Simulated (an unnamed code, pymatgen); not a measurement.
## Mg₃RuS: calculated diffraction lines

Space group Pm-3m (no. 221), a = 4.6721 Å.

| site | atom | x | y | z |
| --- | --- | --- | --- | --- |
| 1a | Ru | 0 | 0 | 0 |
| 1b | S | 1/2 | 1/2 | 1/2 |
| 3c | Mg | 1/2 | 1/2 | 0 |

A made-up structure: cell and coordinates come from a PBE relaxation of a made-up starting structure.

Q: Which lines appear with Cu Kα (mean) X-rays, λ = 1.54184 Å between 10° and 150°, and how strong are they (lines of intensity 2 or more; isotropic B of 0.63 Å² (Ru), 0.86 Å² (S) and 0.75 Å² (Mg))?

| 2θ (°) | d (Å) | I | hkl |
| --- | --- | --- | --- |
| 18.995 | 4.6721 | 16.6 | 100 |
| 26.989 | 3.3037 | 100.0 | 110 |
| 33.213 | 2.6975 | 66.2 | 111 |
| 38.539 | 2.3361 | 67.0 | 200 |
| 43.303 | 2.0894 | 9.0 | 210 |
| 47.679 | 1.9074 | 36.8 | 211 |
| 55.641 | 1.6518 | 41.2 | 220 |
| 59.341 | 1.5574 | 4.4 | 221, 300 |
| 62.905 | 1.4775 | 14.7 | 310 |
| 66.358 | 1.4087 | 22.9 | 311 |
| 69.722 | 1.3487 | 12.7 | 222 |
| 76.251 | 1.2487 | 15.8 | 321 |
| 82.602 | 1.1680 | 5.5 | 400 |
| 85.739 | 1.1332 | 2.3 | 322, 410 |
| 88.862 | 1.1012 | 8.0 | 411, 330 |
| 91.983 | 1.0719 | 8.2 | 331 |
| 95.109 | 1.0447 | 15.6 | 420 |
| 101.418 | 0.9961 | 4.3 | 332 |
| 107.870 | 0.9537 | 13.1 | 422 |
| 114.568 | 0.9163 | 12.6 | 431, 510 |
| 118.049 | 0.8992 | 8.2 | 511, 333 |
| 125.389 | 0.8676 | 3.1 | 432, 520 |
| 129.315 | 0.8530 | 9.6 | 521 |
| 137.943 | 0.8259 | 7.9 | 440 |
| 142.839 | 0.8133 | 3.0 | 522, 441 |
| 148.363 | 0.8013 | 14.5 | 530, 433 |

The strongest lines are 110 at 26.99°, 200 at 38.54° and 111 at 33.21°. Calculated with pymatgen: kinematic powder X-ray diffraction, neutral independent atoms without anomalous dispersion, Lorentz-polarisation factor of an unpolarised beam without monochromator.

Intensity goes as |F|² × multiplicity × Lorentz-polarisation factor, with F = Σ f exp(−B s²) × Σ exp 2πi(hx + ky + lz) over the elements, s = sin θ/λ (f in electrons):

| hkl | s (Å⁻¹) | Ru: f·T × phase sum | S: f·T × phase sum | Mg: f·T × phase sum | abs F | m | LP | I |
| --- | --- | --- | --- | --- | --- | --- | --- | --- |
| 110 | 0.151 | 37.20 × (1.00) | 12.30 × (1.00) | 9.33 × (-1.00) | 40.2 | 12 | 33.9 | 100.0 |
| 222 | 0.371 | 24.91 × (1.00) | 7.22 × (1.00) | 5.95 × (3.00) | 50.0 | 8 | 4.2 | 12.7 |
| 321 | 0.400 | 23.48 × (1.00) | 6.83 × (1.00) | 5.54 × (-1.00) | 24.8 | 48 | 3.5 | 15.8 |

For 110, |F| is 52 % of what all atoms in phase would give; for 321 it is 53 %.

Measured cost of the runs behind these results (Mg3RuS), all on 4 threads of Arm Neoverse V1, shared host:

| program | run | level | atoms | k-mesh | cutoff | wall time |
| --- | --- | --- | --- | --- | --- | --- |
| pymatgen | X-ray powder pattern | – | – | – | – | 1.4 s |
| unnamed code | cell relaxation | PBE | 5 | 6×6×6 | 420 eV | 6.8 s |

[A formula made up here can match a known compound.]
